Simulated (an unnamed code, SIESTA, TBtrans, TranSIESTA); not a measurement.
# Green-function transport: 2 layers of Ca in Na(110), on the host's in-plane sites, part 2 of 5

A study of how the conductance of 2 layers of Ca in Na(110), on the host's in-plane sites changes with the level of theory. The current runs along the third cell vector; the first and last atoms are layers of the leads.

SIESTA 5.4.2, TranSIESTA 5.4.2, TBtrans 5.4.2 and the unnamed code; PBE, numerical atomic orbitals (DZP), PseudoDojo norm-conserving files converted to PSML; other levels are named step by step (the session's first sound run).

So far. Step 2 (The electrode): SIESTA lists orbital radii in bohr. The longest on the lead's atoms, 8.81 bohr, is 4.66 Å, so two such orbitals overlap up to 9.32 Å; the nearest atoms of layers two apart are 15.00 Å apart. The projectors of the pseudopotentials let the Hamiltonian reach a little farther than the overlap. Step 3 (The junction at zero bias, case PBE, DZP): The open region is not held to a fixed charge; it ends 1.8e-4 electron under neutrality, which is small.

### 4. Transmission at zero bias, case PBE, DZP

This step: PBE, numerical atomic orbitals (DZP), PseudoDojo norm-conserving files converted to PSML; open system by non-equilibrium Green functions (TBtrans 5.4.2).

With the Hamiltonian fixed, the transmission follows on an energy grid along the real axis; no further self-consistency is needed.

The input, TBT.fdf:

```
TS.Voltage 0 eV
%block TBT.k
  12 0 0 0.0
  0 14 0 0.0
  0 0 1 0.0
%endblock TBT.k
%block TBT.Contour.line
  from -1.02 eV to 1.02 eV
  delta 0.04 eV
  method mid-rule
%endblock TBT.Contour.line
TBT.T.Bulk true
TBT.DOS.Gf true
TBT.T.Eig 0
TBT.Elecs.Eta 0.0001 eV
%include DEV.fdf
```

Launch:

```console
> OMP_NUM_THREADS=1 mpirun -n 4 tbtrans TBT.fdf > dzp.tbt0.out
```

Numbers of over 12 decimals in the logs are rounded to 6 here.

What it wrote:

```text
[set-up: chosen lines alone; mixer, timer, moment and ruler lines and repeats of a warning are left out throughout]
                           *  WELCOME TO TBtrans  *
reinit: Reading from file TBT.fdf
reinit: System Label: DEV
tbt: Number of transport k-points = 86
tbt: Electronic temperature (reference)             =  300.0000 K
tbt: No applied bias
tbt:           >> Electrodes <<
tbt: >> Left
tbt:   Chemical shift                               =    0.000000 eV
tbt:   Electronic temperature                       =  300.000000 K
tbt:   Electrode self-energy imaginary Eta          =  0.1000E-03 eV
tbt: >> Right
tbt:   Chemical shift                               =    0.000000 eV
tbt:   Electronic temperature                       =  300.000000 K
tbt:   Electrode self-energy imaginary Eta          =  0.1000E-03 eV
ts:              >> TBtrans contour <<
 Left principal cell is perfect!
 Right principal cell is perfect!
Region (6): [A]-device
  [ 5 -- 10 ]
  [ 1 -- 4 ]
  [ 5 -- 6 ]
  [ 11 -- 14 ]
  [ 9 -- 10 ]
Region (4): [TRI] device region
tbt: Estimated file size of DEV.TBT.nc: 2.165 MB
[...]
Currents (ensure entire Fermi function window):
Left -> Right, V [V] / I [A]:  0.00000     V /  0.00000     A
Left -> Right, V [V] / P [W]:  0.00000     V /  0.00000     W
```

This step gave:

- transmission at the Fermi level: 0.7265
- open channels of the lead: 0.8625
- conductance: 0.7275 G₀
- conductance per area: 4.52e14 S/m²
- thermopower: -3.115 μV/K

One spin. The transmission by energy, zero at the Fermi level:

| energy (eV) | transmission |
| --- | --- |
| -1.000 | 0.491 |
| -0.960 | 0.502 |
| -0.880 | 0.528 |
| -0.840 | 0.539 |
| -0.800 | 0.548 |
| -0.720 | 0.566 |
| -0.680 | 0.574 |
| -0.640 | 0.584 |
| -0.560 | 0.602 |
| -0.520 | 0.610 |
| -0.440 | 0.636 |
| -0.400 | 0.644 |
| -0.360 | 0.651 |
| -0.280 | 0.669 |
| -0.240 | 0.676 |
| -0.200 | 0.679 |
| -0.120 | 0.704 |
| -0.080 | 0.705 |
| -0.040 | 0.712 |
| 0.000 | 0.726 |
| 0.040 | 0.743 |
| 0.080 | 0.751 |
| 0.120 | 0.771 |
| 0.200 | 0.771 |
| 0.240 | 0.773 |
| 0.280 | 0.758 |
| 0.360 | 0.772 |
| 0.400 | 0.784 |
| 0.440 | 0.781 |
| 0.520 | 0.786 |
| 0.560 | 0.786 |
| 0.640 | 0.795 |
| 0.680 | 0.791 |
| 0.720 | 0.791 |
| 0.800 | 0.773 |
| 0.840 | 0.754 |
| 0.880 | 0.730 |
| 0.960 | 0.674 |
| 1.000 | 0.652 |

At the mean Fermi level; k in fractions of b1, b2. Transmission by k, the first 40 of 86 rows:

| k1 | k2 | weight | t |
| --- | --- | --- | --- |
| -0.4167 | 2.00e-17 | 0.0119 | 0.817 |
| -0.3333 | 2.87e-17 | 0.0119 | 0.9622 |
| -0.25 | 1.27e-17 | 0.0119 | 0.9283 |
| -0.1667 | 1.44e-17 | 0.0119 | 0.9256 |
| -0.08333 | 7.19e-18 | 0.0119 | 0.923 |
| 0 | 0 | 0.005952 | 0.9205 |
| 0.5 | -2.55e-17 | 0.005952 | 0.3747 |
| -0.4167 | 0.07143 | 0.0119 | 0.7762 |
| -0.3333 | 0.07143 | 0.0119 | 0.9999 |
| -0.25 | 0.07143 | 0.0119 | 0.9432 |
| -0.1667 | 0.07143 | 0.0119 | 0.9284 |
| -0.08333 | 0.07143 | 0.0119 | 0.9275 |
| 0 | 0.07143 | 0.0119 | 0.9244 |
| 0.08333 | 0.07143 | 0.0119 | 0.9224 |
| 0.1667 | 0.07143 | 0.0119 | 0.9245 |
| 0.25 | 0.07143 | 0.0119 | 0.9266 |
| 0.3333 | 0.07143 | 0.0119 | 0.9385 |
| 0.4167 | 0.07143 | 0.0119 | 0.9965 |
| 0.5 | 0.07143 | 0.0119 | 0.8689 |
| -0.4167 | 0.1429 | 0.0119 | 1.58e-7 |
| -0.3333 | 0.1429 | 0.0119 | 0.2185 |
| -0.25 | 0.1429 | 0.0119 | 0.9887 |
| -0.1667 | 0.1429 | 0.0119 | 0.9409 |
| -0.08333 | 0.1429 | 0.0119 | 0.9319 |
| 0 | 0.1429 | 0.0119 | 0.9297 |
| 0.08333 | 0.1429 | 0.0119 | 0.9268 |
| 0.1667 | 0.1429 | 0.0119 | 0.9251 |
| 0.25 | 0.1429 | 0.0119 | 0.9268 |
| 0.3333 | 0.1429 | 0.0119 | 0.934 |
| 0.4167 | 0.1429 | 0.0119 | 0.9726 |
| 0.5 | 0.1429 | 0.0119 | 0.9086 |
| -0.4167 | 0.2143 | 0.0119 | 0.2427 |
| -0.3333 | 0.2143 | 0.0119 | 1.28e-7 |
| -0.25 | 0.2143 | 0.0119 | 0.863 |
| -0.1667 | 0.2143 | 0.0119 | 0.9909 |
| -0.08333 | 0.2143 | 0.0119 | 0.9507 |
| 0 | 0.2143 | 0.0119 | 0.9367 |
| 0.08333 | 0.2143 | 0.0119 | 0.9309 |
| 0.1667 | 0.2143 | 0.0119 | 0.9272 |
| 0.25 | 0.2143 | 0.0119 | 0.9267 |

Mulliken DOS an atom, one spin over height of the atomic layer and energy from the Fermi level.

Values in states/eV, 22 rows by 6 columns, each cell a mean:
```
0.196 0.213 0.256 0.256 0.213 0.196
0.294 0.414 0.328 0.329 0.415 0.294
0.282 0.346 0.278 0.278 0.346 0.283
0.239 0.227 0.277 0.277 0.227 0.239
0.229 0.215 0.230 0.230 0.215 0.229
0.223 0.233 0.250 0.250 0.233 0.223
0.224 0.238 0.243 0.243 0.238 0.224
0.207 0.209 0.259 0.259 0.209 0.207
0.208 0.225 0.241 0.241 0.225 0.208
0.217 0.270 0.278 0.278 0.270 0.217
0.205 0.191 0.189 0.189 0.191 0.205
0.195 0.183 0.204 0.204 0.183 0.195
0.194 0.180 0.212 0.212 0.180 0.194
0.195 0.171 0.152 0.152 0.171 0.195
0.185 0.163 0.127 0.127 0.163 0.185
0.179 0.160 0.140 0.140 0.160 0.179
0.181 0.163 0.235 0.235 0.163 0.181
0.173 0.148 0.111 0.111 0.148 0.173
0.169 0.144 0.106 0.106 0.144 0.169
0.169 0.141 0.107 0.107 0.141 0.169
0.168 0.138 0.101 0.101 0.138 0.168
0.158 0.131 0.095 0.095 0.131 0.158
```
Columns: height of the atomic layer (Å) from 13.4 to 29.0 (not evenly spaced); rows upwards: energy from the Fermi level (eV) from -1 to 1.

One spin. Open channels of the lead against energy, zero at the Fermi level:

| energy (eV) | open channels of the lead |
| --- | --- |
| -1.000 | 0.589 |
| -0.920 | 0.636 |
| -0.800 | 0.636 |
| -0.720 | 0.648 |
| -0.600 | 0.684 |
| -0.520 | 0.708 |
| -0.440 | 0.732 |
| -0.320 | 0.779 |
| -0.240 | 0.803 |
| -0.160 | 0.803 |
| -0.040 | 0.862 |
| 0.000 | 0.863 |
| 0.040 | 0.874 |
| 0.160 | 0.898 |
| 0.240 | 0.898 |
| 0.320 | 0.922 |
| 0.440 | 0.946 |
| 0.520 | 0.982 |
| 0.600 | 1.02 |
| 0.720 | 1.06 |
| 0.800 | 1.05 |
| 0.920 | 0.980 |
| 1.000 | 0.910 |

One spin; device region. Density of states, device against energy, zero at the Fermi level; read off at these points:

energy (eV), density of states, device (states/eV) and a bar from the least value:
```
   -1.000       0.76 
   -0.920       0.80 
   -0.800       0.83 #
   -0.720       0.83 #
   -0.600       0.86 #
   -0.520       0.94 ##
   -0.480       1.53 #######
   -0.440       0.94 ##
   -0.320       0.95 ##
   -0.240       1.01 ##
   -0.160       1.20 ####
   -0.040       1.17 ####
    0.000       1.18 ####
    0.040       1.14 ####
    0.120       1.79 ##########
    0.160       1.38 ######
    0.240       1.42 ######
    0.320       1.35 ######
    0.440       1.55 #######
    0.520       1.51 #######
    0.600       1.33 #####
    0.680       1.61 ########
    0.720       1.41 ######
    0.800       1.31 #####
    0.840       3.96 ##############################
    0.920       1.54 #######
    1.000       1.41 ######
```

The conductance is 0.727 G0. By hand: With G0 = 2e²/h = 77.48 µS, G = 0.727 × 77.48 µS = 56.4 µS, a resistance of 17.7 kΩ a cell. Mott's formula S = −(π²k²T/3e) d ln T/dE has the factor 7.33 µV/K × eV at 300 K; T(−0.05 eV) = 0.7102 and T(+0.05 eV) = 0.7449 give a slope of 0.477 per eV and S ≈ -3.50 µV/K, against -3.11 from the full integral. Per area that is a resistance of 0.00221 Ω µm², or 0.345 fΩ m² once the contact resistance of the lead's 0.8617 channels (thermal mean) is taken off.

### 5. The same cell by plane waves

This step: PBE, plane waves with PAW; transmission by layers (unnamed code).

Plane waves have no basis tied to the atoms, so this run checks the orbital bases from outside. It uses PAW potentials and a periodic cell whose end atoms stand for the leads. Level: PBE, plane waves with PAW; transmission by layers.

The input, input.yaml:

```yaml
crystal:
  lattice:
    - [4.2, 0.0, 0.0]
    - [2.1, 2.969848481, 0.0]
    - [0.0, 0.0, 42.3804131828]
  atoms:
    - { symbol: Na, position: [0.0, 0.0, 0.035037984] }
    - { symbol: Na, position: [0.5, 0.0, 0.1051139521] }
    - { symbol: Na, position: [0.0, 0.0, 0.1751899202] }
    - { symbol: Na, position: [0.5, 0.0, 0.2452658882] }
    - { symbol: Na, position: [0.0, 0.0, 0.3153418563] }
    - { symbol: Na, position: [0.5, 0.0, 0.3854178244] }
    - { symbol: Ca, position: [0.0, 0.0, 0.4602279042] }
    - { symbol: Ca, position: [0.5, 0.0, 0.5397720958] }
    - { symbol: Na, position: [0.0, 0.0, 0.6145821756] }
    - { symbol: Na, position: [0.5, 0.0, 0.6846581437] }
    - { symbol: Na, position: [0.0, 0.0, 0.7547341118] }
    - { symbol: Na, position: [0.5, 0.0, 0.8248100798] }
    - { symbol: Na, position: [0.0, 0.0, 0.8948860479] }
    - { symbol: Na, position: [0.5, 0.0, 0.964962016] }
kpoints:
  mp_grid: { grid: [6, 8, 1] }
hamiltonian:
  xc: pbe
scf:
  occupations: { method: fermi_dirac, width: 0.05 }
output:
  transmission: { leads: [[0, 2]], e_range: [-1.0, 1.0], de: 0.04, kmesh: [12, 14] }
  write_potential: true
  write_density: true
  volumetric_format: npy
```

Launch:

```console
> dft run input.yaml --threads 4 --pin off --max-ram 8192MiB --backend cpu --events-out ev --progress --plain --runs-dir out
```

What it wrote:

```text
Warning: crystal.symmetry: narrowed to the stabiliser of the k-point mesh — unitary ops 8 → 4; excluded 4 operations that carry a point of the 6×8×1 mesh (shift [0, 0, 0]) off the mesh (the run samples exactly the mesh kpoints.mp_grid names, as under crystal.symmetry.detect: false, and its converged state has the mesh's symmetry, not the crystal's; ε∞, the Born charges and the force constants of a linear response (`dielectric:` by the response, `phonons.method: dfpt`) are averaged over those of the crystal's operations that the state keeps within a tolerance, where `mesh_tensors`, `unaveraged_element` or `gamma_mean_max_change_ev_ang2` stands beside them; [rest of the remark cut]
Engine: dft, aarch64-unknown-linux-gnu
Pseudopotentials: kind: paw
Pseudopotential: Na, paw, valence charge 9, recommended cutoff 420 eV (normal), Na.paw
Pseudopotential: Ca, paw, valence charge 10, recommended cutoff 420 eV (normal), Ca.paw
Functional definition: PBE
  parameter kappa = 0.804
  parameter beta = 0.066725
  exchange = pbe_x(kappa = kappa, mu = beta*pi^2/3)
  correlation = pbe_c(beta = beta)
Crystal: 14 atoms, lattice volume = 528.626 Å³
Basis set: ecut = 420 eV, 10143 PW (Γ)
Bands: 78, of which v1, the nominal top of the filled ones, is band 64 counted from 1 (63 counted from 0)
Symmetry: 4 space group operations
k-points: 26 of 48
Non-local potential: Na, projectors of the file, l = 0: 3, l = 1: 2, l = 2: 1
Non-local potential: Ca, projectors of the file, l = 0: 3, l = 1: 2, l = 2: 2
PAW form: soft (Blöchl's): semilocal exchange-correlation on the pseudo side does not see the compensation charge
PAW one-centre angular grid: Na, 110 points (default); XC on 64 Gauss nodes
PAW one-centre angular grid: Ca, 110 points (default); XC on 64 Gauss nodes
Initial density: superposition of atomic densities (neutral atoms: chi_scale 0, normalization atom), corrected by the library's trained network
Initial wavefunctions: pseudopotential atomic-orbital guess
Functional: x = pbe(κ = 0.804, μ = 0.219515), c = pbe(β = 0.066725)
SCF iter   1: F=—  HF=-21470.659098 eV  |F-HF|=—  |Δ(HF+E_count)|=         —  Δρ=3.28e-3  dr2=9.99e0  ethr=1.77e-3  ⟨swp⟩=9.4  Hψ=10064  notcnv=0  defer=14
preconditioner: auto → Kerker (q_TF=auto, 2.154 Å⁻¹)  [metal: Δε(μ)=0.024 eV  Ē_g=2.775 eV  σ=0.050 eV  W_gap=0.12  n_scr=98 (ndim 8)  ℏωp=6.5 eV  f_vac=0.000  D(μ)=7.10/eV (n_scr^D=20)]
SCF iter   2: F=—  HF=-21470.595120 eV  |F-HF|=—  |Δ(HF+E_count)|=   6.40e-2  Δρ=1.56e-3  dr2=2.54e0  ethr=1.77e-3  ⟨swp⟩=1.2  Hψ=2345  notcnv=0  defer=23
SCF iter   3: F=—  HF=-21470.570403 eV  |F-HF|=—  |Δ(HF+E_count)|=   2.47e-2  Δρ=3.86e-4  dr2=4.72e-2  ethr=1.77e-3  ⟨swp⟩=1.0  Hψ=1973  notcnv=0  defer=23
SCF iter   4: F=—  HF=-21470.569843 eV  |F-HF|=—  |Δ(HF+E_count)|=   5.60e-4  Δρ=1.75e-4  dr2=5.86e-4  ethr=3.68e-5  ⟨swp⟩=1.4  Hψ=1994  notcnv=0  defer=48
SCF iter   5: F=—  HF=-21470.569835 eV  |F-HF|=—  |Δ(HF+E_count)|=   8.83e-6  Δρ=9.71e-5  dr2=1.42e-4  ethr=4.58e-7  ⟨swp⟩=2.4  Hψ=3451  notcnv=0  defer=48
SCF iter   6: F=—  HF=-21470.569812 eV  |F-HF|=—  |Δ(HF+E_count)|=   2.27e-5  Δρ=2.24e-5  dr2=6.47e-5  ethr=1.11e-7  ⟨swp⟩=2.3  Hψ=3490  notcnv=0  defer=48
SCF iter   7: F=—  HF=-21470.570026 eV  |F-HF|=—  |Δ(HF+E_count)|=   2.14e-4  Δρ=7.14e-6  dr2=1.17e-5  ethr=5.06e-8  ⟨swp⟩=1.0  Hψ=2026  notcnv=0  defer=50
SCF iter   8: F=—  HF=-21470.570026 eV  |F-HF|=—  |Δ(HF+E_count)|=   2.82e-7  Δρ=2.66e-6  dr2=3.37e-7  ethr=9.17e-9  ⟨swp⟩=1.1  Hψ=1977  notcnv=0  defer=50
SCF iter   9: F=—  HF=-21470.570026 eV  |F-HF|=—  |Δ(HF+E_count)|=   2.10e-8  Δρ=8.61e-7  dr2=1.44e-7  ethr=7.81e-11  ⟨swp⟩=10.0  Hψ=6094  notcnv=0
SCF iter  10: F=-21470.570026 eV  HF=-21470.570026 eV  |F-HF|=2.63e-9  |Δ(HF+E_count)|=   2.74e-9  Δρ=4.80e-7  dr2=3.53e-9  ethr=7.81e-11  ⟨swp⟩=2.0  Hψ=3558  notcnv=0
SCF 1 converged in 10 iterations: F = -21470.570026 eV  dr2 = 3.53e-9
  greatest PAW one-centre occupation: 0.999 electrons in one spin orbital (limit 2), on the Na atom at site 8 (counted from 0), in its partial waves of l = 0
transmission: 512 of 5074 steps passed
transmission: 1019 of 5074 steps passed
[...]
transmission: 5074 of 5074 steps passed
SCF converged after 10 iterations
Free energy (F): -21470.570026 eV
Harris-Foulkes:  -21470.570026 eV  (|F-HF|=2.63e-9)
Internal energy: -21470.506830 eV  (E = F + TS)
E sigma→0 (E₀):  -21470.538428 eV
Entropy (-TS):   -0.063196 eV (-4.514 meV/atom)
Fermi energy:    2.252377 eV
--- Per-component energies (eV) ---
  E_band       = -3241.297359
  E_kinetic    = 1993.154516
  E_local      = -19015.808324  (includes V_loc(G=0)·N_el)
  E_nonlocal   = 1508.727091
  E_hartree    = 6905.341418
  E_xc         = -732.017867
  E_vxc        = -930.099422  (∫ρ·V_xc dr)
  E_paw        = -4874.454864  (= ΣΔE_a)
  E_vpaw       = -607.953684  (= ΣTr[D̂ρ^β])
  E_aug_tail   = -0.000401  (compensation charges beyond the density's cutoff)
  E_ewald      = -7255.448401
  E_smearing   = -0.063196  (= −TS)
  E_closure    = 0.000000  (closes the sum)
  Σ components = -21470.570026   (vs F -21470.570026, Δ=0.00e0)
--- Band table (eV; the first three rows and the last of 26) ---
  k-point 0: bands = [... 60 lower, -0.7507, -0.3853, -0.3097, 0.1822, 0.2983, 0.9163, 1.0414, 1.7668, ... 10 higher]
  k-point 1: bands = [... 60 lower, -0.4773, -0.1082, -0.0411, 0.4587, 0.5559, 1.1906, 1.2800, 2.0305, ... 10 higher]
  k-point 2: bands = [... 60 lower, 0.3318, 0.6999, 0.7487, 1.2636, 1.3008, 1.9570, 1.9828, 2.7445, ... 10 higher]
  k-point 25: bands = [... 60 lower, 2.2152, 2.2152, 2.3199, 2.3199, 2.4304, 2.4304, 2.6505, 2.6505, ... 10 higher]
--- Transmission ---
  basis      : 103 plane waves across, 59 finite elements along
  points     : 86, standing for a mesh of 12 x 14
  energies   : 51 from -1.000000 to 1.000000 eV about the Fermi level, 0.040000 eV apart; the leads are filled to 0.000000 eV, and channels, transmission and decay are at 0.000000 eV
  crystal 0  : Na2, at the sites [0, 2], period 5.9397 Å, over 35.64 Å; its Hamiltonian steps by up to 6.9 meV
    offset         : up to 0.0000 Å between an atom of the period and one for which it stands
    channels       : 8.630952e-1 a spin
    conductance    : none, the energies end too early or step too widely for 300 K: set another output.transmission.e_range or a lower de, or, where they end at an eighth of basis.ecutwfc, a higher one
    slowest decay  : 0.0630 /Å at (-0.4167, 0.1429)
  junction   : crystal 0 to crystal 0, 2.97 to 39.41 Å
    transmission   : 7.342292e-1 a spin
    conductance    : none, the energies end too early or step too widely for 300 K: set another output.transmission.e_range or a lower de, or, where they end at an eighth of basis.ecutwfc, a higher one
```

Run time: 3.3 min. Hardware: 4 threads; peak memory 1.4 GiB.

In the SCF lines HF is the Harris–Foulkes energy and dr2 the Hartree energy of the density residual, in eV; the loop may stop once dr2 is under the threshold and the program's other checks hold. Hψ counts applications of the Hamiltonian.

This step gave:

```
free energy                     : -21470.5700 eV
transmission at the Fermi level : 0.7342
```

One spin. The transmission by energy, zero at the Fermi level:

| energy (eV) | transmission |
| --- | --- |
| -1.000 | 0.529 |
| -0.920 | 0.558 |
| -0.800 | 0.588 |
| -0.720 | 0.602 |
| -0.600 | 0.634 |
| -0.520 | 0.652 |
| -0.440 | 0.661 |
| -0.320 | 0.690 |
| -0.240 | 0.709 |
| -0.160 | 0.723 |
| -0.040 | 0.727 |
| 0.000 | 0.734 |
| 0.040 | 0.743 |
| 0.160 | 0.684 |
| 0.240 | 0.666 |
| 0.320 | 0.649 |
| 0.440 | 0.691 |
| 0.520 | 0.725 |
| 0.600 | 0.789 |
| 0.720 | 0.803 |
| 0.800 | 0.749 |
| 0.920 | 0.621 |
| 1.000 | 0.558 |

One spin. Open channels of the lead against energy, zero at the Fermi level:

| energy (eV) | open channels of the lead |
| --- | --- |
| -1.000 | 0.589 |
| -0.960 | 0.601 |
| -0.880 | 0.637 |
| -0.840 | 0.637 |
| -0.800 | 0.637 |
| -0.720 | 0.649 |
| -0.680 | 0.661 |
| -0.640 | 0.673 |
| -0.560 | 0.708 |
| -0.520 | 0.708 |
| -0.440 | 0.720 |
| -0.400 | 0.744 |
| -0.360 | 0.744 |
| -0.280 | 0.792 |
| -0.240 | 0.804 |
| -0.200 | 0.804 |
| -0.120 | 0.815 |
| -0.080 | 0.815 |
| -0.040 | 0.863 |
| 0.000 | 0.863 |
| 0.040 | 0.875 |
| 0.080 | 0.875 |
| 0.120 | 0.875 |
| 0.200 | 0.899 |
| 0.240 | 0.899 |
| 0.280 | 0.911 |
| 0.360 | 0.935 |
| 0.400 | 0.935 |
| 0.440 | 0.946 |
| 0.520 | 0.994 |
| 0.560 | 1.02 |
| 0.640 | 1.05 |
| 0.680 | 1.07 |
| 0.720 | 1.07 |
| 0.800 | 1.05 |
| 0.840 | 1.04 |
| 0.880 | 0.994 |
| 0.960 | 0.958 |
| 1.000 | 0.911 |

The transmission at the Fermi level is 0.734.

The transmission at the Fermi level comes to 0.734.

(Continued in part 3 of 5.)

[Logs are printed without paths, hosts, clocks, repeated set-up lines and the standing remarks that a program may print on its own settings, such as how far it seeks lower states.]

[Hosts, paths, dates, database ids (printed as entryN), source tags and the programs' standing remarks are cut or masked in the printed files.]

[The hand estimate by Mott's formula is printed only where it lies within 25 % of the full integral.]
